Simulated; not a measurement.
## CSeO (built on the sites of a database entry of CSO): Grüneisen parameters

Does CSeO (built on the sites of a database entry of CSO) expand much on heating, by its phonons?

Program: an electronic-structure code. Level of theory: DFT PBEsol, scalar-relativistic, plane waves, norm-conserving pseudopotentials. Results are calculated unless marked as measured.

The structure was built from a prototype and need not be the compound's stable phase.

### 1. Starting point

It takes space group R3m (No. 160, trigonal). The conventional cell has a = 6.670 Å, b = 6.670 Å, c = 6.025 Å, α = 90.00°, β = 90.00°, γ = 120.00°. Nearest to C lie 1 O at 1.16 Å and 1 Se at 1.71 Å. Nearest to Se lie 1 C at 1.71 Å. Nearest to O lie 1 C at 1.16 Å. Farther neighbours and most contacts between anions are not listed.

Coordinates:

```cif
data_structure
_symmetry_space_group_name_H-M 'R3m:H'
_symmetry_Int_Tables_number 160
_cell_length_a 6.6698
_cell_length_b 6.6698
_cell_length_c 6.0251
_cell_angle_alpha 90.000
_cell_angle_beta 90.000
_cell_angle_gamma 120.000
_cell_volume 232.12
loop_
_atom_site_label
_atom_site_type_symbol
_atom_site_symmetry_multiplicity
_atom_site_Wyckoff_symbol
_atom_site_fract_x
_atom_site_fract_y
_atom_site_fract_z
_atom_site_occupancy
C1 C 3 a 0.00000 0.00000 0.80689 1
Se1 Se 3 a 0.00000 0.00000 0.52316 1
O1 O 3 a 0.00000 0.00000 0.00014 1
```

### 2. Response at finite wavevector

The cell comes from relaxations at this level that are not shown. Stability and thermal properties need the whole zone. Linear response on a 2×2×2 q mesh gives force constants as far as a supercell of that size would, and the tensors from the zone-centre run are typed in so that the long-range dipole term is interpolated apart.

Input file input.yaml:

```yaml
crystal:
  lattice:
    - [3.3348914292, 1.9254004644, 2.0083679804]
    - [-3.3348914292, 1.9254004644, 2.0083679804]
    - [0.0, -3.8508009288, 2.0083679804]
  atoms:
    - { symbol: C, position: [0.8068918496, 0.8068918496, 0.8068918496] }
    - { symbol: Se, position: [0.5231643836, 0.5231643836, 0.5231643836] }
    - { symbol: O, position: [1.0001437669, 1.0001437669, 1.0001437669] }
kpoints:
  mp_grid: { grid: [6, 6, 6] }
hamiltonian:
  xc: pbesol
  pseudopotentials: { kind: nc }
scf:
  occupations: { method: fixed }
output:
  eigenvalues: true
phonons:
  method: dfpt
  qmesh: [2, 2, 2]
  temperatures: { t_max: 1000, t_step: 50 }
  qpath:
    path:
      - [[0.0, 0.0, 0.0], [0.5, 0.0, 0.0], [0.5, -0.5, 0.5], [0.34800649, -0.65199351, 0.34800649]]
      - [[0.34800649, 0.34800649, 0.34800649], [0.0, 0.0, 0.0], [0.5, -0.5, 0.0]]
    npoints: 10
  non_analytic_term:
    high_frequency_dielectric_tensor: [[2.1551, 0.0, 0.0], [0.0, 2.1551, 0.0], [0.0, 0.0, 3.2914]]
    born_effective_charges:
      - { species: C, tensor: [[0.0201, 0.0, 0.0], [0.0, 0.0201, 0.0], [0.0, 0.0, 3.3917]] }
      - { species: Se, tensor: [[0.1134, 0.0, 0.0], [0.0, 0.1134, 0.0], [0.0, 0.0, -0.6709]] }
      - { species: O, tensor: [[-0.1335, 0.0, 0.0], [0.0, -0.1335, 0.0], [0.0, 0.0, -2.7209]] }
    source: "zone-centre run at this cell"
```

Run with:

```
> dft run input.yaml --threads 4 --pin off --max-ram 7168MiB --backend cpu --events-out ev --progress --plain --runs-dir out
```

Numbers of over 12 decimals in the logs are rounded to 6 here.

What it wrote:

```text
Warning: phonons: the dynamical matrix that this run interpolates holds no multipole term above the dipole-dipole one, and a site of this crystal is no centre of inversion, so its interpolated transverse optical and acoustic branches and sound speeds can stay off near Gamma, and the density of states and the thermodynamics with them. What a run solves at a wave vector of phonons.qpoints, Gamma apart, where the deck admits one, is free of this, and under fd what a larger phonons.supercell samples
Engine: dft, aarch64-unknown-linux-gnu
Pseudopotentials: kind: nc
Pseudopotential: C, nc, valence charge 4, recommended cutoff 1115.666836 eV (normal), C.nc.paw (PseudoDojo's, or run here from an input of PseudoDojo's: the run reads no file of this project's for it)
Pseudopotential: Se, nc, valence charge 16, recommended cutoff 1170.089609 eV (normal), Se.nc.paw (PseudoDojo's, or run here from an input of PseudoDojo's: the run reads no file of this project's for it)
Pseudopotential: O, nc, valence charge 6, recommended cutoff 1142.878222 eV (normal), O.nc.paw (PseudoDojo's, or run here from an input of PseudoDojo's: the run reads no file of this project's for it)
Functional definition: PBEsol
  exchange = pbesol_x
  correlation = pbesol_c
Crystal: 3 atoms, lattice volume = 77.374 Å³
Basis set: ecut = 1170.089609 eV, 6989 PW (Γ), exchange–correlation on 100×100×100 points (8 copies of the dense FFT grid, shifted against one another)
Bands: 17, of which v1, the nominal top of the filled ones, is band 13 counted from 1 (12 counted from 0)
Symmetry: 6 space group operations
k-points: 32 of 216 (time reversal used)
Non-local potential: C, projectors of the file, l = 0: 2, l = 1: 2
Non-local potential: Se, projectors of the file, l = 0: 2, l = 1: 2, l = 2: 2
Non-local potential: O, projectors of the file, l = 0: 2, l = 1: 2, l = 2: 1
Initial density: superposition of atomic densities (chi_scale 0.1, normalization cell, long waves kept (reshape's long-wave potential 0.08 eV rms))
Initial wavefunctions: pseudopotential atomic-orbital guess
Functional: x = pbesol(κ = 0.804, μ = 0.123457), c = pbesol(β = 0.046)
SCF iter   1: F=—  HF=-3907.081757 eV  |F-HF|=—  |Δ(HF+E_count)|=         —  Δρ=6.20e-2  dr2=3.01e0  ethr=3.10e-3  ⟨swp⟩=5.0  Hψ=2711  notcnv=0  defer=64
preconditioner: auto → none  [insulator: Δε(μ)=4.659 eV  Ē_g=11.083 eV  n_scr=12 (ndim 8)  ℏωp=15.8 eV  f_vac=0.210  ε∞_Penn≈3.0]
SCF iter   2: F=—  HF=-3906.500722 eV  |F-HF|=—  |Δ(HF+E_count)|=   5.81e-1  Δρ=4.99e-2  dr2=1.70e0  ethr=3.10e-3  ⟨swp⟩=4.5  Hψ=1503  notcnv=0  defer=64
SCF iter   3: F=—  HF=-3906.142765 eV  |F-HF|=—  |Δ(HF+E_count)|=   3.58e-1  Δρ=1.89e-2  dr2=1.67e-1  ethr=3.10e-3  ⟨swp⟩=3.0  Hψ=1195  notcnv=0  defer=59
SCF iter   4: F=—  HF=-3906.106366 eV  |F-HF|=—  |Δ(HF+E_count)|=   3.64e-2  Δρ=6.91e-3  dr2=1.68e-2  ethr=6.43e-4  ⟨swp⟩=2.9  Hψ=902  notcnv=0  defer=64
SCF iter   5: F=—  HF=-3906.104182 eV  |F-HF|=—  |Δ(HF+E_count)|=   2.18e-3  Δρ=2.60e-3  dr2=5.19e-3  ethr=6.46e-5  ⟨swp⟩=3.0  Hψ=928  notcnv=0  defer=64
SCF iter   6: F=—  HF=-3906.103191 eV  |F-HF|=—  |Δ(HF+E_count)|=   9.91e-4  Δρ=5.34e-4  dr2=6.20e-5  ethr=2.00e-5  ⟨swp⟩=3.9  Hψ=856  notcnv=0  defer=64
SCF iter   7: F=—  HF=-3906.103189 eV  |F-HF|=—  |Δ(HF+E_count)|=   1.60e-6  Δρ=1.39e-4  dr2=5.15e-6  ethr=2.38e-7  ⟨swp⟩=2.3  Hψ=969  notcnv=0  defer=64
SCF iter   8: F=—  HF=-3906.103193 eV  |F-HF|=—  |Δ(HF+E_count)|=   3.84e-6  Δρ=1.66e-5  dr2=1.08e-7  ethr=1.98e-8  ⟨swp⟩=2.2  Hψ=753  notcnv=0  defer=64
SCF iter   9: F=—  HF=-3906.103347 eV  |F-HF|=—  |Δ(HF+E_count)|=   1.54e-4  Δρ=2.55e-6  dr2=2.62e-9  ethr=4.16e-10  ⟨swp⟩=2.2  Hψ=815  notcnv=0  defer=57
SCF iter  10: F=—  HF=-3906.103347 eV  |F-HF|=—  |Δ(HF+E_count)|=   1.03e-9  Δρ=4.80e-7  dr2=8.53e-11  ethr=1.01e-11  ⟨swp⟩=2.3  Hψ=944  notcnv=0  defer=57
SCF iter  11: F=-3906.103347 eV  HF=-3906.103347 eV  |F-HF|=1.82e-12  |Δ(HF+E_count)|=  2.41e-11  Δρ=5.43e-8  dr2=8.10e-13  ethr=1.00e-12  ⟨swp⟩=10.9  Hψ=3807  notcnv=0
SCF 1 converged in 11 iterations: F = -3906.103347 eV  dr2 = 8.10e-13
NSCF: frozen V_eff on 32 k-points
NSCF: frozen V_eff on 68 k-points
DFPT response loops at q = (0, 0, 0) (fractional): preconditioner auto → none (the input reference at scf.mixing.eps_inf says where Resta's filter doesn't serve); β = 0.50; Broyden in place of MSR1
NSCF: frozen V_eff on 136 k-points
DFPT response loops at q = (0, 0, -0.5) (fractional): mixed as the last ones told, above
NSCF: frozen V_eff on 224 k-points
DFPT response loops at q = (0, -0.5, -0.5) (fractional): mixed as the last ones told, above
NSCF: frozen V_eff on 136 k-points
DFPT response loops at q = (-0.5, -0.5, -0.5) (fractional): mixed as the last ones told, above
WARN: phonons: 76 modes above zero would be rigid motions if what is in doubt were free, and are counted in the zero-point energy, free energy, entropy and heat capacity. With what each adds to F at 1000 K, by the weight of its row in the mesh: 5.81 cm⁻¹ (-0.001 eV; rigid weight 0.942, of which rotation 0.000), 8.80 cm⁻¹ (-0.001 eV; rigid weight 0.944, of which rotation 0.000), 10.66 cm⁻¹ (-0.001 eV; rigid weight 0.998, of which rotation 0.000), 12.89 cm⁻¹ (-0.001 eV; rigid weight 0.927, of which rotation 0.000), 13.72 cm⁻¹ (-0.001 eV; rigid weight 0.936, of which rotation 0.000), 14.04 cm⁻¹ (-0.001 eV; [rest of the remark cut]
SCF converged after 11 iterations
Free energy (F): -3906.103347 eV
Harris-Foulkes:  -3906.103347 eV  (|F-HF|=1.82e-12)
Internal energy: -3906.103347 eV  (E = F + TS)
E sigma→0 (E₀):  -3906.103347 eV
Fermi energy:    0.294000 eV
--- Per-component energies (eV) ---
  E_band       = -571.226163
  E_kinetic    = 2536.856198
  E_local      = -3948.971088  (includes V_loc(G=0)·N_el)
  E_nonlocal   = -1505.223665
  E_hartree    = 1495.172621
  E_xc         = -817.557464
  E_vxc        = -644.232845  (∫ρ·V_xc dr)
  E_ewald      = -1666.379950
  E_smearing   = -0.000000  (= −TS)
  E_closure    = -0.000000  (closes the sum)
  Σ components = -3906.103347   (vs F -3906.103347, Δ=0.00e0)
--- Band table (eV; the first three rows and the last of 32) ---
  k-point 0: bands = [... 9 lower, -4.6034, -4.1062, 0.1804, 0.1804, 4.4033, 4.4033, 4.9481, 7.8066]
  k-point 1: bands = [... 9 lower, -4.6056, -4.2640, 0.0015, 0.2082, 4.4641, 4.5355, 5.4719, 7.8137]
  k-point 2: bands = [... 9 lower, -4.6100, -4.5440, -0.2955, 0.2650, 4.5903, 4.8813, 6.5423, 7.8659]
  k-point 31: bands = [... 9 lower, -4.8783, -4.8206, -0.5342, -0.5342, 5.2658, 5.2658, 6.6212, 8.9907]
--- Phonons (Γ-DFPT): 6 representative perturbations + reference (Σ response iterations 18) ---
  ASR residual: 7.987e-5 → 0.000e0 eV/Å²; symmetrization residual: 1.882e-5 eV/Å²
  ASR residual per site (eV/Å²): 4.64e-5 4.89e-5 7.99e-5
  Γ frequencies (cm⁻¹): 0.00 0.00 0.00 61.59 61.59 449.39 449.39 656.70 1986.70
--- Phonons (arbitrary-q DFPT): 4 irreducible q on the 2×2×2 mesh ---
  q = [0.0000, 0.0000, 0.0000] (star 1, of the zone-centre solve; hermiticity 3.20e-7, symmetrization 4.91e-16): -0.00 0.00 0.00 61.59 61.59 449.39 449.39 656.70 1986.70
  q = [0.0000, 0.0000, -0.5000] (star 3, 9 solved perturbations on 68 of 216 k-point pairs; hermiticity 6.93e-8, symmetrization 2.55e-14, the responses' own estimated error 6.9e-5 eV/Å²): 23.63 27.29 36.75 49.96 51.58 445.88 454.95 660.30 2020.86
  q = [0.0000, -0.5000, -0.5000] (star 3, 6 solved perturbations in 540 linear systems a pass and spin channel, the states on 112 of 216 k-point pairs; hermiticity 4.16e-8, symmetrization 8.31e-12, the responses' own estimated error 7.8e-5 eV/Å²): 18.04 24.80 29.34 48.31 58.41 446.11 449.23 658.92 2010.16
  q = [-0.5000, -0.5000, -0.5000] (star 1, 6 solved perturbations in 300 linear systems a pass and spin channel, the states on 68 of 216 k-point pairs; hermiticity 3.56e-8, symmetrization 5.23e-12, the responses' own estimated error 7.1e-5 eV/Å²): 23.59 23.59 36.95 36.95 55.09 453.09 453.09 660.08 1998.19
  sum rule: each row above includes the acoustic sum rule's correction from the zone centre's row sums; it moved no ω² by more than (1.17 cm⁻¹)²
  mesh force constants: q→R imaginary residual 0.00e0; ASR residual 7.987e-5 → 0.000e0 eV/Å²; symmetrization residual 1.421e-14 eV/Å²
  interpolated dispersion: 53 rows × 9 modes
  density of states and harmonic sums: on the 16×16×16 q-mesh, interpolated from the force constants of a 2×2×2 supercell (with the dipole–dipole term of supplied tensors)
  largest difference from the sums on the solved wave vectors: F 1.20e-1 eV, S 1.46e-4 and C_V 2.49e-5 eV/K
  zero-point energy: 0.232348 eV/cell   skipped modes (ω ≤ 0): 40, of them read as no rigid motion or as one in doubt: 37 (8.496e-2 modes/cell left out, lowest -14.12 cm⁻¹)   rigid motions above zero, counted: 76   left out of the sums: 9.52e-3 of the cell's modes: C_V's classical limit lies that fraction below 3 k_B per atom; for a crystal, a wire or a layer, F and S can be off by more, and a phonons.interpolated_qmesh denser along its periods is the remedy for the sampling
```

Wall time 2.5 min (4 threads of Arm Neoverse V2, shared host); peak memory 1.6 GiB.

In the SCF lines HF is the Harris–Foulkes energy and dr2 the Hartree energy of the density residual, in eV; the loop may stop once dr2 is under the threshold and the program's other checks hold. Hψ counts applications of the Hamiltonian.

This step gave:

* gap on the k-mesh: 4.090 eV
* volume per atom: 25.79 Å³
* sum-rule residual before enforcement: 7.99e-5 eV/Å²
* lowest frequency on the path: -14.12 cm⁻¹
* point group: 3m
* highest frequency on the path or at a solved wavevector: 2055 cm⁻¹
* highest optical mode at the zone centre (no LO-TO term): 1987 cm⁻¹
* lowest optical zone-centre mode: 61.59 cm⁻¹
* lowest mode on the q mesh (acoustic modes at Γ apart): 18.04 cm⁻¹

Frequencies (cm⁻¹) solved at each irreducible wavevector; negative means imaginary. Frequencies by wavevector, by row:

| q in reciprocal lattice units | star | mode 1 | mode 2 | mode 3 | mode 4 | mode 5 | mode 6 | mode 7 | mode 8 | mode 9 |
| --- | --- | --- | --- | --- | --- | --- | --- | --- | --- | --- |
| 0 0 0 | 1 | 0 | 0 | 0 | 61.6 | 61.6 | 449.4 | 449.4 | 656.7 | 1987 |
| 0 0 -0.5 | 3 | 23.6 | 27.3 | 36.8 | 50 | 51.6 | 445.9 | 454.9 | 660.3 | 2021 |
| 0 -0.5 -0.5 | 3 | 18 | 24.8 | 29.3 | 48.3 | 58.4 | 446.1 | 449.2 | 658.9 | 2010 |
| -0.5 -0.5 -0.5 | 1 | 23.6 | 23.6 | 37 | 37 | 55.1 | 453.1 | 453.1 | 660.1 | 1998 |

Symmetry leaves 4 wavevectors to solve. The lowest mode among them, the acoustic zeros apart, lies at q = (0, -0.5, -0.5) and is real, 18.0 cm⁻¹. Between them the interpolated path dips to 14i cm⁻¹.

### 3. Relaxing at another volume, volume ratio 0.97

The volume is scaled by 0.97 and held, while shape and atoms relax as far as symmetry allows. The modes can then be followed against volume.

Input file input.yaml:

```yaml
crystal:
  lattice:
    - [3.301203354, 1.9059506451, 1.9880800481]
    - [-3.301203354, 1.9059506451, 1.9880800481]
    - [0.0, -3.8119012901, 1.9880800481]
  atoms:
    - { symbol: C, position: [0.8068918496, 0.8068918496, 0.8068918496] }
    - { symbol: Se, position: [0.5231643836, 0.5231643836, 0.5231643836] }
    - { symbol: O, position: [1.0001437669, 1.0001437669, 1.0001437669] }
kpoints:
  mp_grid: { grid: [6, 6, 6] }
hamiltonian:
  xc: pbesol
  pseudopotentials: { kind: nc }
scf:
  occupations: { method: fixed }
output:
  forces: true
  stress: true
  eigenvalues: true
relax:
  adjacent_minimum: "off"
  f_tol: 0.001
  max_steps: 60
  cell: { stress_tol: 0.01, fix: [volume] }
```

What it wrote:

```text
[...]
Crystal: 3 atoms, lattice volume = 75.053 Å³
Basis set: ecut = 1170.089609 eV, 6803 PW (Γ), exchange–correlation on 96×96×96 points (8 copies of the dense FFT grid, shifted against one another)
Bands: 17, of which v1, the nominal top of the filled ones, is band 13 counted from 1 (12 counted from 0)
Symmetry: 6 space group operations
[...]
F+E_penalty+E_count = -3906.10303104 eV   max|allowed force component| = 2.973e-4 eV/Å   (the final SCF, on the basis selected at the relaxed cell)
  cell:  # Å, volume = 75.0532 Å³
    - [3.290115, 1.899549, 2.001503]
    - [-3.290115, 1.899549, 2.001503]
    - [0, -3.799097, 2.001503]
  atoms:
    - { symbol: C, position: [0.806991, 0.806991, 0.806991] }
    - { symbol: Se, position: [0.522302, 0.522302, 0.522302] }
    - { symbol: O, position: [1.000907, 1.000907, 1.000907] }
[key lines of the parts left out:]
SCF converged after 8 iterations
Free energy (F): -3906.103031 eV
Fermi energy:    0.537491 eV
P = ⅓ Tr σ = 0.0579 GPa (0.579 kbar)
```

It took 23 s on 4 threads; peak memory 0.56 GiB; 88 s of CPU time.

Relaxation path:

| step | energy less that of the first step (eV) | largest force component (eV/Å) | pressure (GPa) | volume (Å³) |
| --- | --- | --- | --- | --- |
| 1 | 0.0000 | 1.2593 | 1.96 | 75.05 |
| 2 | -0.0126 | 0.2278 | 0.46 | 75.05 |
| 3 | -0.0134 | 0.0548 | 0.09 | 75.05 |
| 4 | -0.0134 | 0.0097 | 0.05 | 75.05 |
| 5 | -0.0134 | 0.0008 | 0.06 | 75.05 |
| 6 | -0.0134 | 0.0002 | 0.06 | 75.05 |
| 7* | -0.0134 | 0.0003 | 0.06 | 75.05 |

Relaxation steps marked * repeat the geometry before them on a plane-wave basis chosen anew for their cell, so energy and pressure can jump there.

The run keeps the 6 symmetry operations that it works with, so distortions that break them were not tested.

| conventional cell, symmetrised | before | after | change |
| --- | --- | --- | --- |
| a (Å) | 6.602 | 6.580 | -0.3 % |
| b (Å) | 6.602 | 6.580 | -0.3 % |
| c (Å) | 5.964 | 6.005 | +0.7 % |
| volume (Å³/atom) | 25.02 | 25.02 | +0.0 % |

Final coordinates:

```cif
data_structure
_symmetry_space_group_name_H-M 'P 1'
_symmetry_Int_Tables_number 1
_cell_length_a 4.2941
_cell_length_b 4.2941
_cell_length_c 4.2941
_cell_angle_alpha 100.027
_cell_angle_beta 100.027
_cell_angle_gamma 100.027
_cell_volume 75.05
loop_
_atom_site_label
_atom_site_type_symbol
_atom_site_fract_x
_atom_site_fract_y
_atom_site_fract_z
_atom_site_occupancy
C1 C 0.80699 0.80699 0.80699 1
Se2 Se 0.52230 0.52230 0.52230 1
O3 O 0.00091 0.00091 0.00091 1
```

Numbers from this step:

```
pressure           : 0.05794 GPa
gap on the k-mesh  : 4.042 eV
volume per atom    : 25.02 Å³
direct gap on mesh : 4.185 eV
```

The relaxation ends with a largest force component of 3.0e-4 eV/Å.

(Continued in part 2 of 2.)

[Logs are printed without paths, hosts, clocks, repeated set-up lines and the standing remarks that a program may print on its own settings, such as how far it seeks lower states.]

[Hosts, paths, dates, database ids (printed as entryN), source tags and the programs' standing remarks are cut or masked in the printed files.]
